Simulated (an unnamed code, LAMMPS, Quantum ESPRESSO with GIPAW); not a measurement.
# From 17O NMR to local structure in P2Si11O27

The model is an amorphous phosphorus-doped silica of 40 atoms, P2Si11O27, relaxed by DFT. Its 17O parameters were calculated by GIPAW (PBE, shifts against liquid water), field gradients by PAW.

```csv
line,δ_iso (ppm),|C_Q| (MHz),η_Q
1,114.8,5.11,0.13
2,97.6,7.46,0.28
3,87.7,8.64,0.20
4,85.9,3.12,0.43
5,84.7,8.06,0.13
6,82.4,7.57,0.30
7,78.2,8.87,0.16
8,74.4,8.75,0.12
9,74.1,8.05,0.24
10,73.4,6.27,0.68
11,63.0,5.57,0.43
12,62.1,6.57,0.47
13,56.8,6.47,0.45
14,55.1,5.91,0.24
15,50.0,6.47,0.20
16,49.3,6.51,0.41
17,47.0,6.43,0.36
18,46.3,6.11,0.29
19,45.5,6.03,0.27
20,44.7,7.54,0.17
21,44.7,6.63,0.08
22,43.1,7.30,0.20
23,39.0,6.69,0.00
24,38.6,5.86,0.29
25,37.9,6.56,0.38
26,33.7,6.73,0.20
27,32.1,7.02,0.10
```

Q: Sort the O atoms by their surroundings.

In the model: non-bridging P-O: line 1; bridging P-O-Si: lines 2, 3, 5, 6, 7, 8, 9; non-bridging Si-O: line 4; bridging Si-O-Si: lines 10, 11, 12, 13, 14, 15, 16, 17, 18, 19, 20, 21, 22, 23, 24, 25, 26, 27. Some classes lie closer than the error of the calculation, or overlap, so these parameters alone don't settle every line.

```csv
atom,surroundings,mean bond (Å),bridge angle (°),δ_iso (ppm)
O39,non-bridging P-O,1.471,-,114.8
O30,bridging P-O-Si,1.670,134,97.6
O15,bridging P-O-Si,1.633,140,87.7
O16,non-bridging Si-O,1.544,-,85.9
O26,bridging P-O-Si,1.617,136,84.7
O33,bridging P-O-Si,1.604,139,82.4
O21,bridging P-O-Si,1.620,155,78.2
O40,bridging P-O-Si,1.628,150,74.4
O14,bridging P-O-Si,1.617,136,74.1
O17,bridging Si-O-Si,1.635,120,73.4
O20,bridging Si-O-Si,1.634,125,63.0
O36,bridging Si-O-Si,1.661,127,62.1
O28,bridging Si-O-Si,1.644,130,56.8
O31,bridging Si-O-Si,1.650,130,55.1
O22,bridging Si-O-Si,1.620,151,50.0
O25,bridging Si-O-Si,1.639,133,49.3
O19,bridging Si-O-Si,1.623,141,47.0
O24,bridging Si-O-Si,1.633,144,46.3
O29,bridging Si-O-Si,1.633,133,45.5
O34,bridging Si-O-Si,1.644,159,44.7
O27,bridging Si-O-Si,1.598,168,44.7
O32,bridging Si-O-Si,1.642,154,43.1
O18,bridging Si-O-Si,1.612,165,39.0
O35,bridging Si-O-Si,1.616,143,38.6
O38,bridging Si-O-Si,1.615,144,37.9
O37,bridging Si-O-Si,1.627,153,33.7
O23,bridging Si-O-Si,1.618,171,32.1
```

Non-bridging oxygens have smaller couplings than bridging ones (mean P_Q 4.2 against 7.1 MHz). Over the 18 sites of class bridging Si-O-Si, δ_iso falls with the mean bridging angle, by 0.55 ppm for each degree (correlation -0.79). A cell this small, quenched at 100 K/ps, samples local units but gives no reliable shares of them. In tests on four oxide crystals this set-up gave field gradients 4 to 9 % above those of a second PAW code at oxygen, and 6 % below at Al in corundum. The response used a single k-point, (¼, ¼, ¼). In tests on three oxide cells of about 25 atoms that left errors of 1 to 3.5 ppm on Si and Al, under 1 ppm on B, Li and H and 5 to 12 ppm on O (r.m.s., against a shifted 2×2×2 mesh); other nuclei were not tested. Spans missed by up to 10 ppm on Si and Al and by tens of ppm on O, so none are given for anions. The reference line of 17O has a scatter of 5.0 ppm. With no modifier, H or F in the cell, an oxygen on one silicon alone is a defect left by the quench.

Measured cost of this study's runs, whether or not they are used above (PBE, Si11P2O27, 40 atoms), on shared hosts:

| program | run | k-mesh | cutoff | hardware | wall time |
| --- | --- | --- | --- | --- | --- |
| unnamed code | SCF and fields at the nuclei | 2×2×2 | 420 eV | 4 threads of Arm Neoverse V1 | 22 s |

Each time is that of one step. Some steps read the files of earlier runs, which need not all be listed here.

[Logs are printed without paths, hosts, clocks, repeated set-up lines and the standing remarks that a program may print on its own settings, such as how far it seeks lower states.]

[Hosts, paths, dates, database ids (printed as entryN), source tags and the programs' standing remarks are cut or masked in the printed files.]

[Where a shifted k mesh is named, it is that of the shielding runs; field gradients and relaxations by the unnamed code can have run on the unshifted mesh.]

[This study's Quantum ESPRESSO runs used a patched development version (8.0dev).]
